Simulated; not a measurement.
# Calculated records

## Cr(100) / 5.25 Å vacuum / Cr(100) under bias

The cell holds 34 atoms: 34 Cr. Its edges and angles: a = 2.884 Å, b = 2.884 Å, c = 65.392 Å, α = 90.0°, β = 90.0°, γ = 90.0°. It derives from Cr. Regions: left lead, 17 atoms (17 Cr); right lead, 17 atoms (17 Cr). Vacuum lies along c.

```
method                   : plane-wave DFT, PBE, PAW files; density and current solved under bias between two reservoirs (Landauer), atoms on ideal sites; PAW set soft_1 (and 1 further level or step)
program                  : unnamed code
settings of one run      : cutoff 420 eV, 7×7×1 k-mesh, Fermi-Dirac occupations, smearing width 0.1 eV, left face Cr(100), right face Cr(100), gap width 5.25 A, plane to plane, PAW set soft 1
cost                     : 2 runs, 59 min in all on 8 threads of Arm Neoverse V2, shared host (the runs of this entry)
notes                    : This run has no spin polarisation, although Cr can carry a moment. The program’s warnings: xc potential rough in thin density. The runs have no spin polarisation, although Cr can order magnetically, which would change the channels.
conductance at 0 V       : 1.1e14 S/m²
current density at 0.3 V : 2.77e13 A/m²
current density at 0.6 V : 4.03e13 A/m²
current density at 1 V   : 6.17e13 A/m²
current density at 1.5 V : 9.18e13 A/m²
current density at 2 V   : 1.17e14 A/m²
voltage drop at 2 V      : 1.90 V
```

The junction passes 1.2e14 A/m² at 2 V and has a conductance of 1.1e14 S/m² at 0 V. With 0.12 G0 per surface cell the junction lies between tunnelling and contact.

[Logs are printed without paths, hosts, clocks, repeated set-up lines and the standing remarks that a program may print on its own settings, such as how far it seeks lower states.]

[Hosts, paths, dates, database ids (printed as entryN), source tags and the programs' standing remarks are cut or masked in the printed files.]
